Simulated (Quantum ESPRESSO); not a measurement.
# CH on Zr(0001), hcp start, 2x2 cell: work function, bands and core levels, part 4 of 6

What would XPS and UPS show for CH on Zr(0001), hcp start, 2x2 cell?

Quantum ESPRESSO 7.5; DFT, PBE, plane waves, ultrasoft GBRV pseudopotentials, scalar-relativistic.

So far, work function, upper face (eV): step 5 (planar potential and vacuum level) 3.79.

## 6. Projected DOS and spectra

projwfc.x splits the states by atom and shell, which the spectra need, since each shell has its own cross section.

projwfc.in reads:

```
&projwfc
  prefix = 'pes'
  outdir = './tmp'
  filpdos = 'pes'
  ngauss = 0
  degauss = 0.01102
  DeltaE = 0.05
  Emin = -26.29
  Emax = 15.71
/
```

Launch:

```bash
> OMP_NUM_THREADS=1 mpirun -n 4 projwfc.x -in projwfc.in > projwfc.out
```

What it wrote:

```text
[banner, memory and clock lines left out]
Program PROJWFC v.7.5 starts

          URL

     ./tmp/pes.save/

     IMPORTANT: XC functional enforced from input :
     Exchange-correlation= PBE
                           (   1   4   3   4   0   0   0)
     Any further DFT definition will be discarded
     Please, verify this is what you really want

     Check: negative core charge=   -0.000001

     negative rho (up, down):  9.680E-01 0.000E+00

     Adding external electric field

     Computed dipole along edir(3) :
        Dipole                0.1553 Ry au,          0.3947 Debye
        Dipole field          0.0003 Ry au,

        Potential amp.       -0.0290 Ry
        Total length         45.3625 bohr

     Gaussian broadening (read from input): ngauss,degauss=   0    0.011020

     Calling projwave ....
     one sub-group per band group will be used

     linear algebra parallelized on   4 procs

  Problem Sizes
  natomwfc =          213
  nx       =          107
  nbnd     =          124
  nkstot   =           20
  npwx     =         6658
  nkb      =          298

     Atomic states used for projection
     (read from pseudopotential files):

     state #   1: atom   1 (H  ), wfc  1 (l=0 m= 1)
     state #   2: atom   2 (C  ), wfc  1 (l=0 m= 1)
     state #   3: atom   2 (C  ), wfc  2 (l=1 m= 1)
     state #   4: atom   2 (C  ), wfc  2 (l=1 m= 2)
     state #   5: atom   2 (C  ), wfc  2 (l=1 m= 3)
     state #   6: atom   3 (Zr ), wfc  1 (l=0 m= 1)
     state #   7: atom   3 (Zr ), wfc  2 (l=1 m= 1)
     state #   8: atom   3 (Zr ), wfc  2 (l=1 m= 2)
     state #   9: atom   3 (Zr ), wfc  2 (l=1 m= 3)
     state #  10: atom   3 (Zr ), wfc  3 (l=2 m= 1)
     state #  11: atom   3 (Zr ), wfc  3 (l=2 m= 2)
     state #  12: atom   3 (Zr ), wfc  3 (l=2 m= 3)
     state #  13: atom   3 (Zr ), wfc  3 (l=2 m= 4)
     state #  14: atom   3 (Zr ), wfc  3 (l=2 m= 5)
     state #  15: atom   3 (Zr ), wfc  4 (l=0 m= 1)
     state #  16: atom   3 (Zr ), wfc  5 (l=1 m= 1)
     state #  17: atom   3 (Zr ), wfc  5 (l=1 m= 2)
     state #  18: atom   3 (Zr ), wfc  5 (l=1 m= 3)
     state #  19: atom   4 (Zr ), wfc  1 (l=0 m= 1)
     state #  20: atom   4 (Zr ), wfc  2 (l=1 m= 1)
     state #  21: atom   4 (Zr ), wfc  2 (l=1 m= 2)
[...]
state # 206: atom  18 (Zr ), wfc  3 (l=2 m= 2)
     state # 207: atom  18 (Zr ), wfc  3 (l=2 m= 3)
     state # 208: atom  18 (Zr ), wfc  3 (l=2 m= 4)
     state # 209: atom  18 (Zr ), wfc  3 (l=2 m= 5)
     state # 210: atom  18 (Zr ), wfc  4 (l=0 m= 1)
     state # 211: atom  18 (Zr ), wfc  5 (l=1 m= 1)
     state # 212: atom  18 (Zr ), wfc  5 (l=1 m= 2)
     state # 213: atom  18 (Zr ), wfc  5 (l=1 m= 3)

 k =   0.0000000000  0.0000000000  0.0000000000
==== e(   1) =   -45.33622 eV ====
     psi = 0.228*[# 175]+0.220*[# 188]+0.220*[# 162]+0.220*[# 201]+0.016*[# 133]
          +0.016*[# 146]+0.016*[# 159]+0.016*[# 120]+0.004*[# 119]+0.004*[# 132]
          +0.004*[# 145]+0.004*[# 158]+0.002*[# 110]+0.002*[# 123]+0.002*[# 136]
          +0.002*[# 149]+0.002*[# 171]+0.002*[# 197]+0.002*[# 210]+0.002*[# 184]
          +0.002*[# 166]+0.002*[# 179]+0.002*[# 192]+0.002*[# 205]
    |psi|^2 = 1.000
==== e(   2) =   -45.32729 eV ====
     psi = 0.902*[#   6]+0.008*[#  68]+0.008*[#  94]+0.008*[# 107]+0.006*[#  32]
          +0.006*[#  19]+0.006*[#  45]+0.006*[#  15]+0.004*[#  28]+0.004*[#  41]
          +0.004*[#  54]+0.003*[#  81]+0.003*[#  26]+0.002*[#  40]+0.002*[#  53]
          +0.002*[#  70]+0.002*[#  67]+0.002*[#  93]+0.002*[# 106]+0.002*[#  95]
          +0.002*[# 108]+0.001*[#  23]+0.001*[#  36]+0.001*[#  49]+0.001*[#  58]
          +0.001*[#  84]+0.001*[#  97]
    |psi|^2 = 1.000
==== e(   3) =   -45.25035 eV ====
     psi = 0.702*[# 175]+0.090*[# 188]+0.080*[# 162]+0.072*[# 201]+0.017*[# 184]
          +0.005*[# 169]+0.004*[# 196]+0.004*[# 209]+0.003*[# 135]+0.003*[# 147]
          +0.003*[# 160]+0.002*[# 197]+0.002*[# 171]+0.002*[# 210]+0.001*[# 179]
          +0.001*[# 208]+0.001*[# 120]+0.001*[# 129]+0.001*[# 195]
    |psi|^2 = 1.000
==== e(   4) =   -45.24926 eV ====
     psi = 0.579*[# 188]+0.322*[# 162]+0.043*[# 201]+0.014*[# 197]+0.008*[# 171]
          +0.004*[# 208]+0.003*[# 148]+0.003*[# 170]+0.003*[# 182]+0.003*[# 183]
          +0.002*[# 121]+0.002*[# 122]+0.002*[# 134]
    |psi|^2 = 1.000
==== e(   5) =   -45.24919 eV ====
     psi = 0.595*[# 201]+0.308*[# 162]+0.041*[# 188]+0.014*[# 210]+0.007*[# 171]
          +0.004*[# 195]+0.003*[# 161]+0.003*[# 170]+0.003*[# 182]+0.003*[# 183]
          +0.002*[# 121]+0.002*[# 122]+0.002*[# 134]+0.001*[# 155]
    |psi|^2 = 1.000
==== e(   6) =   -45.07992 eV ====
     psi = 0.322*[#  32]+0.270*[#  19]+0.230*[#  45]+0.028*[#   6]+0.017*[#  71]
          +0.016*[#  15]+0.012*[#  84]+0.012*[#  58]+0.011*[#  97]+0.011*[#  81]
          +0.006*[#  94]+0.006*[#  68]+0.006*[# 107]+0.004*[#   3]+0.004*[#  80]
          +0.003*[# 110]+0.002*[#  10]+0.002*[#  67]+0.002*[#  93]+0.002*[# 106]
          +0.002*[# 123]+0.002*[# 136]+0.002*[# 149]+0.002*[#   2]+0.002*[#  26]
          +0.002*[# 133]+0.002*[# 146]+0.002*[# 159]+0.001*[#  70]+0.001*[#  40]
          +0.001*[#  53]
    |psi|^2 = 1.000
==== e(   7) =   -45.01531 eV ====
     psi = 0.542*[#  32]+0.339*[#  19]+0.043*[#  45]+0.015*[#  41]+0.008*[#  97]
[...]
+0.002*[#  82]+0.001*[#  40]
    |psi|^2 = 1.000
==== e(   8) =   -45.00887 eV ====
     psi = 0.588*[#  45]+0.288*[#  19]+0.039*[#  32]+0.013*[#  54]+0.009*[#  28]
[...]
|psi|^2 = 1.000
==== e(   9) =   -45.00230 eV ====
     psi = 0.192*[# 110]+0.132*[# 123]+0.132*[# 149]+0.131*[# 136]+0.063*[#  84]
[...]
+0.001*[# 106]+0.001*[#  41]
    |psi|^2 = 1.000
==== e(  10) =   -44.92479 eV ====
     psi = 0.178*[#  84]+0.174*[#  58]+0.171*[#  97]+0.117*[# 110]+0.072*[#  71]
[...]
+0.001*[#  67]+0.001*[#  93]
    |psi|^2 = 1.000
==== e(  11) =   -44.90882 eV ====
     psi = 0.572*[# 110]+0.109*[# 149]+0.102*[# 123]+0.097*[# 136]+0.030*[#  71]
[...]
+0.001*[# 143]
    |psi|^2 = 1.000
==== e(  12) =   -44.90031 eV ====
     psi = 0.464*[# 149]+0.262*[# 123]+0.101*[#  84]+0.058*[#  58]+0.033*[# 136]
[...]
+0.001*[# 186]+0.001*[# 187]+0.001*[# 104]
    |psi|^2 = 1.000
==== e(  13) =   -44.90002 eV ====
     psi = 0.480*[# 136]+0.244*[# 123]+0.106*[#  97]+0.053*[#  58]+0.034*[# 149]
[...]
+0.001*[# 186]+0.001*[# 187]+0.001*[#  91]
    |psi|^2 = 1.000
==== e(  14) =   -44.86946 eV ====
     psi = 0.466*[#  84]+0.257*[#  58]+0.104*[# 149]+0.057*[# 123]+0.032*[#  97]
[...]
|psi|^2 = 1.000
==== e(  15) =   -44.86924 eV ====
     psi = 0.472*[#  97]+0.246*[#  58]+0.106*[# 136]+0.056*[# 123]+0.036*[#  84]
[...]
|psi|^2 = 1.000
==== e(  16) =   -44.84994 eV ====
     psi = 0.759*[#  71]+0.041*[#  97]+0.040*[#  58]+0.040*[#  84]+0.023*[# 110]
[...]
+0.002*[#  67]+0.002*[# 119]+0.001*[#  25]+0.001*[# 129]
    |psi|^2 = 1.000
[...]
+0.001*[# 151]
[...]
+0.001*[# 151]+0.001*[#  60]
[...]
+0.001*[# 152]+0.001*[#  34]+0.001*[#  47]
[...]
+0.001*[#  70]+0.001*[# 185]+0.001*[# 190]+0.001*[# 203]
[...]
+0.001*[# 126]
[...]
+0.001*[# 152]+0.001*[# 165]
[...]
+0.001*[# 204]+0.001*[#  70]
[...]
+0.001*[#  46]+0.001*[# 147]+0.001*[# 150]+0.001*[# 160]
[...]
+0.001*[# 147]+0.001*[#  33]+0.001*[# 160]+0.001*[# 137]
[...]
+0.001*[# 148]+0.001*[# 161]+0.001*[#  70]
[...]
+0.001*[#  95]+0.001*[# 100]+0.001*[# 108]
[...]
+0.001*[#  34]
[...]
+0.002*[# 172]+0.001*[# 190]+0.001*[# 203]
[...]
+0.001*[# 152]
[...]
+0.002*[#   2]
[...]
+0.004*[#  72]+0.003*[# 185]+0.001*[#  70]+0.001*[#  15]
[...]
+0.002*[# 152]+0.002*[# 174]+0.002*[# 203]
[...]
+0.002*[# 152]+0.002*[# 139]
[...]
+0.001*[#  63]+0.001*[#  76]
[...]
+0.001*[#  43]+0.001*[# 126]+0.001*[#  20]
[...]
+0.001*[#  44]
[...]
+0.002*[# 151]+0.001*[# 139]+0.001*[# 126]+0.001*[# 138]
[...]
+0.001*[# 138]+0.001*[# 152]+0.001*[# 126]+0.001*[# 151]
[...]
+0.002*[#  57]+0.002*[# 151]+0.002*[# 138]
[...]
+0.001*[#  81]+0.001*[# 191]+0.001*[# 204]
[...]
+0.001*[# 189]+0.001*[#  61]
[...]
+0.001*[# 133]+0.001*[# 202]
[...]
+0.001*[#  18]
[...]
+0.001*[#  18]+0.001*[# 151]
[...]
+0.002*[# 148]+0.002*[# 161]+0.002*[# 203]+0.001*[#  30]
[...]
+0.002*[#  99]+0.001*[#   9]+0.001*[#  33]+0.001*[# 189]
[...]
+0.001*[#  94]+0.001*[# 100]
[...]
+0.001*[#   5]+0.001*[#  33]+0.001*[# 139]
[...]
+0.001*[#   4]+0.001*[#   5]+0.001*[#  86]
[...]
+0.001*[# 108]
[...]
+0.001*[# 133]+0.001*[# 146]+0.001*[# 159]
[...]
+0.001*[# 164]+0.001*[# 178]+0.001*[# 190]+0.001*[# 203]
[...]
+0.001*[# 177]+0.001*[# 191]+0.001*[# 204]
[...]
+0.001*[#  16]
[...]
+0.002*[# 159]+0.001*[#  10]
[...]
+0.001*[#  72]
[...]
+0.001*[#  45]+0.001*[#  64]
[...]
+0.001*[# 103]
[...]
+0.001*[#   4]+0.001*[#   5]+0.001*[#  25]+0.001*[#  93]
[...]
+0.001*[#   4]+0.001*[#   5]+0.001*[#  25]+0.001*[# 106]
[...]
+0.002*[#  52]+0.002*[# 127]+0.002*[# 140]+0.002*[# 153]
[...]
+0.001*[# 197]
[...]
+0.001*[# 210]
[...]
+0.001*[#  36]+0.001*[#  49]
[...]
+0.001*[# 157]+0.001*[#  39]+0.001*[# 129]
[...]
+0.001*[# 108]
[...]
+0.002*[# 205]+0.001*[#  72]+0.001*[# 126]+0.001*[#  38]
[...]
+0.001*[# 109]+0.001*[# 147]+0.001*[# 160]+0.001*[#  65]
[...]
+0.001*[# 184]+0.001*[# 124]+0.001*[# 137]+0.001*[# 150]
[...]
+0.001*[# 144]+0.001*[# 155]
[...]
+0.001*[#  90]
[...]
+0.001*[# 211]
[...]
+0.001*[#  69]+0.001*[# 141]+0.001*[# 180]
[...]
+0.001*[#  26]+0.001*[#  39]
[...]
+0.004*[# 168]+0.003*[#  63]
[...]
+0.028*[# 142]+0.025*[#  64]+0.015*[# 18
[... cut ...]
47]+0.001*[#  78]+0.001*[#  91]+0.001*[# 151]+0.001*[# 112]

[...]
+0.001*[# 211]
[...]
+0.001*[# 177]+0.001*[#  65]+0.001*[#  81]+0.001*[#  83]
[...]
+0.001*[# 164]+0.001*[#  43]+0.001*[# 109]+0.001*[# 203]
[...]
+0.001*[# 190]+0.001*[# 121]+0.001*[# 189]
[...]
+0.001*[# 152]+0.001*[# 164]+0.001*[# 134]+0.001*[#  20]
[...]
+0.002*[# 160]+0.002*[# 121]+0.002*[# 203]
[...]
+0.002*[#  96]+0.001*[#  31]+0.001*[#  44]
[...]
+0.001*[#  55]+0.001*[# 164]+0.001*[# 191]
[...]
+0.001*[# 160]
[...]
+0.002*[# 160]+0.001*[# 126]+0.001*[# 139]
[...]
+0.002*[# 191]+0.001*[#  31]+0.001*[#  44]
[...]
+0.002*[#  81]+0.001*[#  48]
    |psi|^2 = 0.993
==== e(  66) =    -1.15092 eV ====
     psi = 0.478*[#   3]+0.153*[#   1]+0.041*[#  26]+0.040*[#  40]+0.024*[#   2]
[...]
+0.002*[#  18]+0.002*[#  71]+0.001*[#   4]+0.001*[#  50]
    |psi|^2 = 0.996
==== e(  67) =    -0.13216 eV ====
     psi = 0.067*[#  67]+0.067*[# 106]+0.051*[#  82]+0.051*[#  95]+0.043*[# 119]
[...]
+0.001*[#  13]
    |psi|^2 = 1.000
==== e(  68) =    -0.01824 eV ====
     psi = 0.060*[#  93]+0.057*[#  80]+0.057*[# 132]+0.057*[# 145]+0.045*[# 108]
[...]
|psi|^2 = 1.000
==== e(  69) =     0.43269 eV ====
     psi = 0.083*[#   4]+0.050*[#  54]+0.044*[# 171]+0.044*[# 210]+0.034*[# 186]
[...]
+0.001*[#   1]+0.001*[#  26]+0.001*[# 138]+0.001*[# 129]
    |psi|^2 = 0.999
==== e(  70) =     0.74251 eV ====
     psi = 0.057*[# 197]+0.057*[# 184]+0.042*[# 173]+0.042*[# 212]+0.037*[#  93]
[...]
+0.001*[#  12]+0.001*[#  13]+0.001*[# 135]
    |psi|^2 = 0.999
==== e(  71) =     1.14879 eV ====
     psi = 0.103*[#   4]+0.043*[# 171]+0.043*[# 210]+0.040*[#  38]+0.032*[#   5]
[...]
|psi|^2 = 0.999
==== e(  72) =     1.30448 eV ====
     psi = 0.359*[#   5]+0.118*[#   4]+0.044*[#  37]+0.044*[#  52]+0.043*[#  25]
[...]
+0.001*[#  11]+0.001*[#  29]+0.001*[#  42]+0.001*[#  91]+0.001*[# 104]
          +0.001*[#  47]
    |psi|^2 = 0.998
==== e(  73) =     1.53224 eV ====
     psi = 0.058*[#  53]+0.056*[#  15]+0.031*[#  30]+0.031*[#  94]+0.029*[# 184]
          +0.029*[# 102]+0.025*[# 197]+0.025*[#  44]+0.024*[# 159]+0.021*[#  64]
          +0.019*[#  52]+0.018*[# 141]+0.018*[# 173]+0.018*[# 196]+0.016*[#  81]
          +0.016*[# 212]+0.016*[# 120]+0.015*[# 183]+0.014*[# 107]+0.014*[#  68]
          +0.013*[# 192]+0.013*[# 179]+0.012*[#  49]+0.012*[# 129]+0.011*[#  50]
          +0.011*[# 158]+0.011*[#  54]+0.010*[#   4]+0.010*[#  76]+0.010*[# 118]
          +0.010*[#  14]+0.010*[# 171]+0.010*[# 210]+0.010*[#   6]+0.009*[#  25]
          +0.009*[#  38]+0.008*[#  80]+0.008*[# 199]+0.008*[#  63]+0.008*[# 119]
          +0.008*[# 166]+0.008*[# 205]+0.007*
```

Elapsed: 14 s, on 4 MPI ranks of Arm Neoverse V2, shared host; 55 s of CPU time.

This step gave:

```
share of occupied states in no projected shell : 0.0011 of the occupied states in the window
DOS at the Fermi level                         : 25.21 states/eV/cell
```

The DOS has structure finer than the step of the table below, so its rows give means over 2 eV, whole bins alone (the curve runs from -29.3 to 1.32 eV). Peaks (eV: height): total -26.6: 110, 0.2: 32.5; Zr 4d -1.9: 17.1, -0.9: 25.1, 0.2: 26.4, 0.8: 25.9; Zr 5p -2.7: 3.47, -0.8: 3.82, 0.2: 5.16, 0.7: 5.15; Zr 5s -4.9: 1.10, -4.5: 1.07, -4.0: 1.97, -2.7: 2.94; C 2p -4.9: 2.17, -2.5: 1.6, -1.2: 0.735.

The DOS by E, zero at the Fermi level; means over each step; 7 of 8 lines; values in states/eV/cell:

```tsv
E (eV)	total	Zr 4d	Zr 5p	Zr 5s	C 2p	C 2s	H 1s
-28	14.6	0.118	0.217	0.0707	0.0139	0.00920	6.8e-4
-26	33.3	0.224	0.662	0.109	0.0283	0.00764	8.0e-4
-24	0	0	0	0	0	0	0
-22	0	0	0	0	0	0	0
-20	0	0	0	0	0	0	0
-18	0	0	0	0	0	0	0
-16	0	0	0	0	0	0	0
-14	0	0	0	0	0	0	0
-12	0.0117	0.00109	0.00126	6.7e-4	4.0e-4	0.00581	0.00234
-10	0.988	0.0921	0.110	0.0540	0.0347	0.492	0.199
-8	0	0	0	0	0	0	0
-6	0.493	0.0682	0.0507	0.141	0.171	0.00580	0.0553
-4	3.79	0.696	1.15	1.33	0.480	0.0245	0.101
-2	17.7	12.4	2.71	1.64	0.814	0.0174	0.0131
0	26.2	21.1	4.16	0.529	0.205	0.0123	0.0351
```

Simulated valence spectra by photon energy, shown to 13 eV, since a deeper line would dwarf them at some energies; the 100 % can be that line's tail at the edge; this run's widths, added to any smearing of the DOS itself: Gaussian 0.6 eV, Lorentzian 0.2 eV plus 0.08 an eV of depth. The intensity by binding energy, zero at the Fermi level; values in % of the maximum within 13 eV:

```tsv
binding energy (eV)	21.2 eV	40.8 eV	400 eV	1486.7 eV	5950 eV
-1.0	3.28	3.66	3.63	4.30	6.79
-0.5	10.4	10.5	10.8	11.5	14.0
0.0	48.3	46.9	49.0	49.9	51.8
0.5	88.6	87.3	89.2	89.6	90.1
1.0	97.5	98.0	97.3	97.5	98.1
1.5	77.4	78.5	77.1	78.3	83.9
2.0	68.8	72.0	68.2	70.6	84.4
2.5	54.0	64.1	52.4	55.3	77.9
3.0	31.1	42.4	30.1	32.8	57.7
3.5	13.4	20.3	13.5	16.4	38.2
4.0	6.91	12.0	7.16	9.68	27.3
4.5	6.89	15.3	5.74	7.49	21.2
5.0	7.83	19.4	5.49	6.68	17.7
5.5	4.26	10.5	3.38	4.56	12.3
6.0	1.82	4.34	2.01	3.22	8.87
6.5	1.06	2.58	1.57	2.81	7.91
7.0	0.768	2.01	1.41	2.69	7.74
7.5	0.619	1.79	1.35	2.69	7.84
8.0	0.541	1.76	1.35	2.74	8.08
8.5	0.518	1.88	1.43	2.87	8.46
9.0	0.565	2.26	1.60	3.08	8.99
9.5	0.762	3.22	2.03	3.48	9.84
10.0	1.36	5.82	3.14	4.39	11.4
10.5	2.38	10.2	4.99	5.85	13.9
11.0	2.26	9.80	4.87	5.90	14.3
11.5	-	5.49	3.12	4.78	13.0
12.0	-	3.19	2.20	4.28	12.7
12.5	-	2.34	1.90	4.24	13.1
```

Maxima picked by a test of local sharpness, so broad peaks and shoulders can be missing; peaks within 0.45 eV of a curve's cut are left out. Valence peaks, by row:

```tsv
photon energy (eV)	binding energy (eV)	height (% of the maximum within 13 eV)	main shell	its share (%)
21.2	4.853	8.077	Zr 4d	47.34
21.2	0.8533	100	Zr 4d	97.38
40.8	26.8	157.1	Zr 4p	99.07
40.8	10.7	10.99	C 2s	55.92
40.8	4.903	19.81	C 2p	61.7
40.8	0.8533	100	Zr 4d	90.97
400	26.8	185.2	Zr 4p	99.33
400	10.75	5.349	C 2s	58.3
400	0.8533	100	Zr 4d	97.61
1487	26.8	519.8	Zr 4p	99.7
1487	10.75	6.178	Zr 4p	48.9
1487	0.8533	100	Zr 4d	94.46
5950	26.8	1701	Zr 4p	99.81
5950	10.8	14.56	Zr 4p	68.41
5950	2.053	84.49	Zr 4d	61.1
5950	0.8533	100	Zr 4d	77.53
```

The intensity has structure finer than the step of the table below, so its rows give means over 1 eV, whole bins alone (the curve runs from -29.3 to 1.42 eV). Peaks (eV: height): C K -4.9: 75.0, -2.6: 99.5; C K, E along x -2.5: 146; C K, E along y -2.5: 146; C K, E along z -4.9: 219; Zr L-beta2 -1.0: 100.0.

Shapes are the site's partial DOS without matrix elements, which overweights lines from ligand s bands. Intensity against emission energy less the core level's binding energy, zero at the Fermi level; means over each step; values in % of the unpolarised maximum:

```tsv
emission energy less the core level's binding energy (eV)	C K	C K, E along x	C K, E along y	C K, E along z	Zr L-beta2
-28	1.14	1.18	1.18	1.05	0.946
-27	1.94	2.12	2.12	1.58	1.20
-26	1.42	1.63	1.63	1.00	1.06
-25	0.653	0.738	0.738	0.481	0.756
-24	0.341	0.370	0.370	0.282	0.552
-23	0.218	0.224	0.224	0.205	0.452
-22	0.162	0.157	0.157	0.173	0.410
-21	0.135	0.122	0.122	0.163	0.399
-20	0.123	0.103	0.103	0.165	0.407
-19	0.121	0.0926	0.0926	0.176	0.430
-18	0.125	0.0883	0.0883	0.198	0.467
-17	0.136	0.0882	0.0882	0.232	0.517
-16	0.156	0.0916	0.0916	0.285	0.584
-15	0.189	0.0987	0.0987	0.370	0.672
-14	0.248	0.110	0.110	0.526	0.792
-13	0.377	0.126	0.126	0.881	0.968
-12	0.842	0.148	0.148	2.23	1.25
-11	3.13	0.182	0.182	9.03	1.67
-10	2.00	0.229	0.229	5.55	1.91
-9	0.944	0.302	0.302	2.23	2.19
-8	1.15	0.423	0.423	2.60	2.82
-7	2.21	0.644	0.644	5.34	3.99
-6	9.70	1.15	1.15	26.8	6.26
-5	56.1	2.84	2.84	163	10.8
-4	24.3	14.9	14.9	43.0	20.9
-3	71.2	101	101	11.4	46.6
-2	63.1	91.6	91.6	6.05	81.2
-1	40.4	56.3	56.3	8.73	97.3
0	8.06	10.3	10.3	3.42	66.0
```

Shapes are the site's partial DOS without matrix elements, which overweights lines from ligand s bands. Emission peaks, by row:

```tsv
line	energy (eV)	height (%)
C K	-4.903	75.72
C K	-2.553	100
C K	-1.153	51.44
C K, E along x	-2.503	146.6
C K, E along x	-1.153	72.03
C K, E along y	-2.503	146.6
C K, E along y	-1.153	72.02
C K, E along z	-10.7	12.11
C K, E along z	-4.903	221
C K, E along z	-1.303	11.2
Zr L-beta2	-1.003	100
```

The spectra weight each projected shell by its atomic cross section (Dirac–Hartree–Slater) and angular factor, for linear light with the analyser at 54.7° from the polarisation. Broadening, on top of any smearing of the DOS itself: a Gaussian of 0.6 eV and a Lorentzian of 0.2 eV plus 0.08 times the binding energy (full widths), Fermi edge at 20 K. Each atom is damped by exp[−depth/(λ cos θ)], θ = 45° from the normal, λ from the universal curve. Curves are cut 10 eV under the photon energy, above any shell that the free atom's threshold puts out of reach, or at the lower edge of the window: 11.2 eV at 21.2 eV, 29.3 eV at 40.8 eV, 29.3 eV at 400 eV, 29.3 eV at 1486.7 eV and 29.3 eV at 5950 eV. Dipole terms alone, which is rough above 3 keV; no background, satellites or final-state effects.

Share of each shell in the spectrum's area (%), by photon energy:

```tsv
shell	21.2 eV	40.8 eV	400 eV	1486.7 eV	5950 eV
C 2s	0.4	1.6	0.8	0.2	0.1
C 2p	6.0	7.0	0.2	0.0	0.0
Zr 5s	0.1	0.2	0.6	0.7	1.5
Zr 4p	0.0	63.1	70.6	86.9	94.7
Zr 4d	91.8	27.1	27.4	11.6	3.1
```

At the Fermi level the DOS is 25.21 states/eV a cell, and on the broadened curves Zr 4d holds 80 % of the total there.

(Part 4 of 6 ends here.)

[Logs are printed without paths, hosts, clocks, repeated set-up lines and the standing remarks that a program may print on its own settings, such as how far it seeks lower states.]

[Hosts, paths, dates, database ids (printed as entryN), source tags and the programs' standing remarks are cut or masked in the printed files.]

[Maps of the electrostatic potential energy from the unnamed code leave out the sawtooth potential of an applied field or a dipole correction, so their vacuum need not be flat; work functions include it.]
